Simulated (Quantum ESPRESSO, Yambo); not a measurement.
# A GW chain in Yambo: PbO2 (1T monolayer), part 2 of 3

How does a plane-wave GW calculation on PbO2 (1T monolayer) run from the first input to the gap?

Quantum ESPRESSO 7.5 and Yambo 5.3.0; PBE and many-body steps on it, plane waves. Known limits of the many-body steps: not at the basis limit; exchange with frozen shells missing; no spin-orbit coupling.

So far. Step 2 (Ground state): The gap is indirect, with the least direct gap 0.36 eV higher. Step 3 (Bands along the symmetry lines): The gap is 1.241 eV, as in the run before at this level.

**4. Empty states on the mesh, 9×9×1 mesh, 126 bands**

Level of this step: DFT, PBE, plane waves, norm-conserving pseudopotentials (Quantum ESPRESSO).

The sums over transitions need many empty states on a uniform mesh; this step solves for them.

Input file pw.in:

```
&control
  calculation = 'nscf'
  prefix = 'x'
  outdir = 'o'
  pseudo_dir = 'pseudo'
/
&system
  ibrav = 0
  nat = 3
  ntyp = 2
  ecutwfc = 72.0
  nbnd = 126
  force_symmorphic = .true.
/
&electrons
  conv_thr = 1e-9
  electron_maxstep = 80
  diago_full_acc = .true.
  diago_thr_init = 5e-6
/
ATOMIC_SPECIES
  Pb 207.2 Pb.upf
  O 15.999 O.upf
CELL_PARAMETERS angstrom
  3.4177735465 -0.0000000001 0.0000000000
  -1.7088867731 2.9598787157 0.0000000000
  0.0000000000 0.0000000000 14.0000000000
ATOMIC_POSITIONS crystal
  Pb 0.0000000000 0.0000000000 0.5000000000
  O 0.3333333333 0.6666666667 0.5761569020
  O 0.6666666667 0.3333333333 0.4238430980
K_POINTS automatic
  9 9 1 0 0 0
```

Launch:

```bash
$ OMP_NUM_THREADS=1 mpirun -n 4 pw.x -nk 4 -in pw.in > pw.out
```

The log of the run:

```text
[banner, memory and clock lines left out]
Program PWSCF v.7.5 starts

     Atomic positions and unit cell read from directory:
     o/x.save/

     Message from routine setup:
     using ibrav=0 with symmetry is DISCOURAGED, use correct ibrav instead

     G-vector sticks info

     bravais-lattice index     =            0
     lattice parameter (alat)  =       6.4587  a.u.
     unit-cell volume          =     955.7446 (a.u.)^3
     number of atoms/cell      =            3
     number of atomic types    =            2
     number of electrons       =        26.00
     number of Kohn-Sham states=          126
     kinetic-energy cutoff     =      72.0000  Ry
     charge density cutoff     =     288.0000  Ry
     Exchange-correlation= PBE
                           (   1   4   3   4   0   0   0)

     celldm(1)=   6.458656  celldm(2)=   0.000000  celldm(3)=   0.000000
     celldm(4)=   0.000000  celldm(5)=   0.000000  celldm(6)=   0.000000

     crystal axes: (cart. coord. in units of alat)
               a(1) = (   1.000000  -0.000000   0.000000 )
               a(2) = (  -0.500000   0.866025   0.000000 )
               a(3) = (   0.000000   0.000000   4.096234 )

     reciprocal axes: (cart. coord. in units 2 pi/alat)
               b(1) = (  1.000000  0.577350 -0.000000 )
               b(2) = (  0.000000  1.154701 -0.000000 )
               b(3) = ( -0.000000 -0.000000  0.244127 )
     Pseudo is Norm-conserving + core correction, Zval = 14.0
     Generated using ONCVPSP code by D. R. Hamann
     Using radial grid of 1678 points,  6 beta functions with:
     Pseudo is Norm-conserving + core correction, Zval =  6.0
     Generated using ONCVPSP code by D. R. Hamann
     Using radial grid of  936 points,  5 beta functions with:
     Pb               14.00   207.20000     Pb( 1.00)
     O                 6.00    15.99900     O ( 1.00)

     12 Sym. Ops., with inversion, found

   Cartesian axes

     site n.     atom                  positions (alat units)
         1        Pb     tau(   1) = (   0.0000000   0.0000000   2.0481170  )
         2        O      tau(   2) = (  -0.0000000   0.5773503   2.3600735  )
         3        O      tau(   3) = (   0.5000000   0.2886751   1.7361605  )

     number of k points=    12
                       cart. coord. in units 2pi/alat
        k(    1) = (   0.0000000   0.0000000   0.0000000), wk =   0.0246914
        k(    2) = (   0.0000000   0.1283001   0.0000000), wk =   0.1481481
        k(    3) = (   0.0000000   0.2566001   0.0000000), wk =   0.1481481
[...]
k(   11) = (   0.2222222   0.5132002   0.0000000), wk =   0.2962963
        k(   12) = (   0.3333333   0.5773503   0.0000000), wk =   0.0493827

     Dense  grid:    78893 G-vectors     FFT dimensions: (  36,  36, 144)

     The potential is recalculated from file :
     o/x.save/charge-density

     Starting wfcs are   17 randomized atomic wfcs +  109 random wfcs

     Band Structure Calculation

     End of band structure calculation

          k = 0.0000 0.0000 0.0000 (  9869 PWs)   bands (ev):

   -20.8486 -19.0900 -18.4645 -18.4645 -18.1357 -18.1357 -18.1337  -7.8064
    -4.3964  -4.3964  -3.7563  -3.6263  -3.6263  -2.0222   1.8913   4.2647
     4.8814   5.9112   7.2299   7.2299   8.0908   9.7585  12.6217  13.6608
[...]
[... 4 further rows ...]
[...]
52.2828  52.2828  53.2193  53.2193  53.6307  53.6307

          k = 0.0000 0.1283 0.0000 (  9875 PWs)   bands (ev):

[...]
[... 4 further rows ...]
[...]
50.7059  50.7685  50.9658  51.6776  51.6823  52.2191

          k = 0.0000 0.2566 0.0000 (  9855 PWs)   bands (ev):

[...]
31.7163  32.3206  32.7127  32.9668  33.1525  33.2996  33.9281  34.4606
     [... 4 further rows ...]
    47.5740  47.6389  47.6801  47.8889  47.9853  48.5904  48.8657  48.9892
    48.9893  49.4139  49.6797  49.7785  50.2093  50.8226

          k = 0.0000 0.3849 0.0000 (  9869 PWs)   bands (ev):

     [... further k-points ...]

     highest occupied, lowest unoccupied level (ev):    -3.2667   -2.0222

     XML data file, pseudopotentials, collected wavefunctions
```

Run time: 29 s. Hardware: 4 MPI ranks of Arm Neoverse V2, shared host; peak memory 0.68 GiB; 2 min of CPU time.

Numbers from this step:

- gap: 1.245 eV
- k of the valence top: 0.2222, 0.3333, 0
- k of the conduction bottom: 0, 0, 0
- least direct gap: 1.604 eV
- k points computed: 12
- lowest point of the top converged band, above the valence top: 51.6768 eV

On this mesh the gap is 1.245 eV.

**5. Conversion and set-up**

This step: Yambo 5.3.0; conversion and set-up on PBE, plane waves, norm-conserving pseudopotentials.

The states are converted to the many-body program's format and the q mesh is built.

Launch:

```bash
$ (cd o/x.save; p2y > p2y.log; mv SAVE ../..); yambo > setup.log
```

The log of the run:

```text
 Yambo, version 5.3.0

 [02] CORE Variables Setup
 =========================

  [02.01] Unit cells
  ==================

  Cell kind             :  HCP
  Atoms in the cell     :  Pb  O
  number of Pb atoms    :  1
  number of O  atoms    :  2

  List of atomic masses
  Mass of Pb    :  207.2000
  Mass of O     :  15.99900

  List of atomic coordinates    : [cc]
  Pb1       :   0.00000   0.00000  13.22808  order 1
  O1       : -0.13396E-09   3.7289       15.243      order 2
  O2       :   3.22933   1.86445  11.21326  order 3

  Alat factors          :   6.45866   5.59336  26.45617 [a.u.]
  Direct lattice volume :  955.7446 [a.u.]
  Direct lattice vectors:  A[ 1 ]  A[ 2 ]  A[ 3 ]
   A[ 1 ]:   1.0000     -0.33785E-10   0.0000      [iru]
    6.4587     -0.18897E-09   0.0000      [cc]
   A[ 2 ]: -0.500000  1.000000  0.000000  [iru]
  -3.229328  5.593360  0.000000  [cc]
   A[ 3 ]:  0.000000  0.000000  1.000000  [iru]
    0.00000   0.00000  26.45617  [cc]

  Recip. lattice volume :  0.259536 [a.u.]
  Recip. lattice vectors:  B[ 1 ]  B[ 2 ]  B[ 3 ]
   B[ 1 ]:  1.000000  0.500000  0.000000  [iku]
   0.972832  0.561665 -0.000000  [cc]
   B[ 2 ]:  0.33785E-10   1.0000       0.0000      [iku]
   0.32867E-10   1.1233      -0.0000      [cc]
   B[ 3 ]:  0.000000  0.000000  1.000000  [iku]
  -0.000000 -0.000000  0.237494  [cc]

  [02.02] Symmetries
  ==================

  Inversion symmetry    : yes
  Spatial inversion     : yes
  Inversion index       :   7
  K-space Time-reversal : no
  Magnetic symmetries   : no
  Group table correct   : yes
  Symmetries units      :  [cc]

   [S  1]:   1.0000     -0.18927E-26   0.0000      0.62434E-16   1.0000       0.0000       0.0000       0.0000       1.0000
   [S  2]:   1.0000     -0.58518E-10   0.0000     -0.10136E-09  -1.0000       0.0000       0.0000       0.0000      -1.0000
   [S  3]: -0.500000  0.866025  0.000000 -0.866025 -0.500000  0.000000  0.000000  0.000000  1.000000
[...]
[S 11]:  0.500000  0.866025  0.000000  0.866025 -0.500000  0.000000  0.000000  0.000000  1.000000
   [S 12]:  0.500000 -0.866025  0.000000 -0.866025 -0.500000  0.000000  0.000000  0.000000  1.000000

  [02.03] Reciprocal space
  ========================

  nG shells         :   3736
  nG charge         :   78893
  nG WFs            :  12183
  nC WFs            :   9890
  G-vecs. in first 80 shells:  [ Number ]
     1    3    5    7    9   15   27   29   41
    53   55   67   79   81   93   95  101  113
   125  137  149  151  163  175  181  193  205
[...]
787   799   823   835   847   849   873   885
  ...
  Shell energy in first 80 shells:  [ mHa ]
[...]
5305.21      5343.91      5397.03      5431.80      5527.54      5678.41      5706.61      5791.22      5798.43
    5932.22      5936.15      5953.85      6129.64      6158.48      6221.45      6345.39      6383.45      6584.79
[...]
WF components:   9875
  K [ 3]         [rlu]: -0.49095E-28  0.22222       0.0000
         WF components:   9855
[...]
K [ 8]         [rlu]:  0.111111  0.333333  0.000000
[...]
K [ 9]         [rlu]:  0.111111  0.444444  0.000000
[...]
K [10]         [rlu]:  0.222222  0.222222  0.000000
[...]
K [11]         [rlu]:  0.222222  0.333333  0.000000
         WF components:   9832
  K [12]         [rlu]:  0.333333  0.333333  0.000000
         WF components:   9849

  [02.05] Energies & Occupations
  ==============================

  [X] === General ===
  [X] Electronic Temperature                        :  0.000000  0.000000 [eV K]
  [X] Bosonic    Temperature                        :  0.000000  0.000000 [eV K]
  [X] Finite Temperature mode                       : no
  [X] El. density                                   :  0.18358E+24 [cm-3]
  [X] Fermi Level                                   : -3.266667 [eV]

  [X] === Gaps and Widths ===
  [X] Conduction Band Min                           :  1.244515 [eV]
  [X] Valence Band Max                              :  0.000000 [eV]
  [X] Filled Bands                                  :  13
  [X] Empty Bands                                   :   14  126
  [X] Direct Gap                                    :  1.604166 [eV]
  [X] Direct Gap localized at k                     :  1
  [X] Indirect Gap                                  :  1.244515 [eV]
  [X] Indirect Gap between kpts                     :  11   1
  [X] Last valence band width                       :  0.359651 [eV]
  [X] 1st conduction band width                     :  2.437372 [eV]

  E @ K [ 1]:  [eV]
  -17.58195 -15.82334 -15.19780 -15.19780 -14.86905 -14.86905 -14.86702  -4.53969
[...]
occ @ K [ 1]
[...]
E @ K [ 2]:  [eV]
[...]
occ @ K [ 2]
[...]
E @ K [ 3]:  [eV]
[...]
occ @ K [ 3]
[...]
E @ K [ 8]:  [eV]
[...]
occ @ K [ 8]
[...]
E @ K [ 9]:  [eV]
[...]
occ @ K [ 9]
[...]
E @ K [10]:  [eV]
[...]
occ @ K [10]
[...]
E @ K [11]:  [eV]
[...]
occ @ K [11]
[...]
E @ K [12]:  [eV]
[...]
occ @ K [12]
[...]
0.000000  0.000000  0.000000  0.000000  0.000000  0.000000  0.000000  0.000000
   0.000000  0.000000  0.000000  0.000000  0.000000  0.000000  0.000000  0.000000

 [03] Transferred momenta grid and indexing
 ==========================================

 IBZ Q-points                                      :  12
 BZ  Q-points                                      :   81

 K/Q-points units:
 rlu = crystal or reduced units; cc = cartesian coordinates; iku = interal k-units

 Q [ 1]         [rlu]:  0.000000  0.000000  0.000000
 Q [ 2]         [rlu]:  0.80102E-17  0.11111       0.0000
 Q [ 3]         [rlu]:  0.16020E-16  0.22222       0.0000
[...]
Q [ 8]         [rlu]:  0.111111  0.333333  0.000000
 Q [ 9]         [rlu]:  0.111111  0.444444  0.000000
 Q [10]         [rlu]:  0.222222  0.222222  0.000000
 Q [11]         [rlu]:  0.222222  0.333333  0.000000
 Q [12]         [rlu]:  0.333333  0.333333  0.000000

  [03.01] X indexes
  =================

   [03.01.01] Sigma indexes
   ========================

 [06] Game Over & Game summary
```

[end of part 2 of 3]

[Paths, hosts, dates, memory and timing lines, banners, echoed tables and standing remarks are left out of the program output.]

[Logs are printed without paths, hosts, clocks, repeated set-up lines and the standing remarks that a program may print on its own settings, such as how far it seeks lower states.]

[Runs of the session that timed out or met a known fault of the program may be left out.]

[Hosts, paths, dates, database ids (printed as entryN), source tags and the programs' standing remarks are cut or masked in the printed files.]
